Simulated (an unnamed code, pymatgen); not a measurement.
**An unknown phase: cell and symmetry from its lines**

The list is the powder pattern of one crystalline phase, taken with neutrons of λ = 1.1545 Å. Its formula is Co2CuSe2.

The pattern is calculated, not measured: kinematic powder neutron diffraction, constant wavelength, bound coherent scattering lengths of natural elements, Lorentz factor 1/(sin² θ cos θ), nuclear scattering alone (pymatgen; no thermal factor). Listed are lines of intensity 1 or more between 1° and 75°, the first 28.

2θ in degrees (relative intensity): 10.661 (1.4), 19.768 (4.3), 24.968 (100), 27.029 (38), 29.131 (27), 33.123 (46), 34.742 (24), 38.597 (46), 42.658 (21), 42.784 (2.6), 43.631 (18), 43.729 (2.0), 46.520 (64), 51.231 (1.7), 51.754 (42), 52.079 (23), 55.730 (25), 58.971 (3.0), 59.646 (44), 61.989 (20), 62.664 (4.1), 63.008 (18), 64.112 (14), 64.964 (22), 65.937 (1.2), 66.385 (14), 67.367 (16), 72.632 (18)

Q: What are the crystal system, the lattice parameters and the possible space groups?

A cell with tetragonal axes accounts for every line: 1/d² = (h² + k²)/a² + l²/c². Least squares over the listed lines gives 1/a² = 0.081948 and 1/c² = 0.006476 Å⁻².

```
2θ (°)  1/d² obs  hkl  1/d² calc
10.661   0.02590  002    0.02590
19.768   0.08843  101    0.08842
24.968   0.14023  103    0.14023
27.029   0.16389  110    0.16390
29.131   0.18980  112    0.18980
33.123   0.24384  105    0.24384
34.742   0.26750  114    0.26751
38.597   0.32778  200    0.32779
42.658   0.39702  116    0.39702
42.784   0.39926  107    0.39926
43.631   0.41445  008    0.41445
43.729   0.41622  211    0.41621
46.520   0.46801  213    0.46802
51.231   0.56092  206    0.56092
51.754   0.57164  215    0.57163
52.079   0.57834  118    0.57834
55.730   0.65559  220    0.65558
58.971   0.72704  217    0.72705
```

(The table shows the first 18 lines; the rest index alike.) Cell: a = 3.4933 Å, c = 12.4267 Å; volume 151.6 Å³.

All indices obey h+k+l=2n, so the lattice is body-centred (I). The space group sets no further condition on zones or rows. Absences alone leave I4, I-4, I4/m, I422, I4mm, I-4m2, I-42m and I4/mmm; intensities must choose among them.

In the model, 2 formula units of Co2CuSe2 fill the cell, 15.2 Å³ a site, density 7.43 g/cm³.

The pattern was computed from this structure, Co₂CuSe₂, I4/mmm (no. 139):

```csv
site,atom,x,y,z
4e,Se,1/2,1/2,0.1287
2a,Cu,0,0,0
4d,Co,1/2,0,1/4
```

A made-up structure: cell and coordinates come from a PBEsol relaxation of a made-up starting structure.

Measured cost of the runs behind these results (Co2CuSe2), all on 4 threads of Arm Neoverse V1, shared host:

| program | run | level | atoms | k-mesh | cutoff | wall time |
| --- | --- | --- | --- | --- | --- | --- |
| pymatgen | neutron powder pattern | – | – | – | – | 1.3 s |
| unnamed code | cell relaxation | PBEsol, spin-polarised | 5 | 11×11×11 | 420 eV | 2.4 min |

[Logs are printed without paths, hosts, clocks, repeated set-up lines and the standing remarks that a program may print on its own settings, such as how far it seeks lower states.]

[A formula made up here can match a known compound.]
